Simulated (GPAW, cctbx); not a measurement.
# PbSe under hydrostatic strain (PBE): the 111 structure factor

Question: how do the X-ray and electron structure factors of 111 follow the lattice constant, and does the bonding part keep its size?

PbSe (Fm-3m, 8 atoms in the cube) is run at 7 fixed lattice constants; settings at the smallest: PBE, 600 eV, 7×7×7 k-points, Fermi–Dirac width 0.02 eV. All densities: GPAW, PBE, all-electron density rebuilt from PAW, static atoms, no spin–orbit coupling; “free” means superposed spherical PBE atoms. F and V are absolute values.

```
 a (Å)   d (Å)  F free (e)  F crystal (e)  ΔF (e)  V free (V)  V crystal (V)  Δρ at the bond midpoint (e/Å³)
5.9616  3.4419      178.29         177.60   -0.69       3.514          3.691                           +0.03
6.0547  3.4957      178.60         177.87   -0.74       3.381          3.566                           +0.03
6.1355  3.5423      178.87         178.09   -0.78       3.270          3.464                           +0.03
6.2100  3.5853      179.10         178.28   -0.82       3.173          3.374                           +0.02
6.3715  3.6786      179.59         178.68   -0.91       2.976          3.193                           +0.02
6.4584  3.7288      179.84         178.89   -0.96       2.876          3.102                           +0.02
```

**Problem.** Fit |V(111)| of the crystal against a and predict it at a = 6.2907 Å.

Take x = a − 6.2. Least squares by hand for |V| = A + B·x, n = 6: Σx = -0.00830, Σy = 20.3900, Σx² = 0.178390, Σxy = -0.2386. B = (nΣxy − ΣxΣy)/(nΣx² − (Σx)²) = -1.1795, A = (Σy − BΣx)/n = 3.3967. Residuals: +0.013, -0.002, -0.009, -0.011, -0.001, +0.010 V.

At x = 0.0907 the line gives 3.290 V.

A parabola through the same points has an x² coefficient of +0.3665 (r.m.s. residual 0.000, against 0.009 for the line) and gives 3.281 V.

The withheld run gives 3.282 V: the line misses by +0.008 and the parabola by -0.001 V, on a range of 0.589 V across the series. Its full row: a (Å) 6.2907, d (Å) 3.6319, F free (e) 179.35, F crystal (e) 178.49, ΔF (e) -0.86, V free (V) 3.072, V crystal (V) 3.282, Δρ at the bond midpoint (e/Å³) +0.02.

|V| falls by 0.073 V, or 2.2 %, for each per cent of expansion. The bonding part ΔF goes from -0.69 e at the smallest cell to -0.96 e at the largest, so it grows as the cell expands. In V it is worth +5.0 to +7.9 %.

Wall times in the study that this comes from, which may hold more runs than are used here (PbSe):

| program | run | level | atoms | k-mesh | cutoff | hardware | runs | wall time |
| --- | --- | --- | --- | --- | --- | --- | --- | --- |
| GPAW | SCF and density | PBE | 2 | 7×7×7 | 600 eV | 4 MPI ranks of Arm Neoverse N1, shared host | 2 | 9.3 to 9.9 s each |
| cctbx | structure factors | – | – | – | – | 1 thread of Arm Neoverse N1, shared host | 7 | 0.43 to 0.6 s each |
| GPAW | SCF and density | PBE | 2 | 6×6×6 | 600 eV | 4 MPI ranks of Arm Neoverse N1, shared host | 4 | 9.6 to 12 s each |
| GPAW | SCF and density | PBE | 2 | 6×6×6 | 600 eV | 4 MPI ranks of Arm Neoverse N1, overloaded host | 1 | 28 s |

Each time is that of one step. Some steps read the files of earlier runs, which need not all be listed here.

[Logs are printed without paths, hosts, clocks, repeated set-up lines and the standing remarks that a program may print on its own settings, such as how far it seeks lower states.]
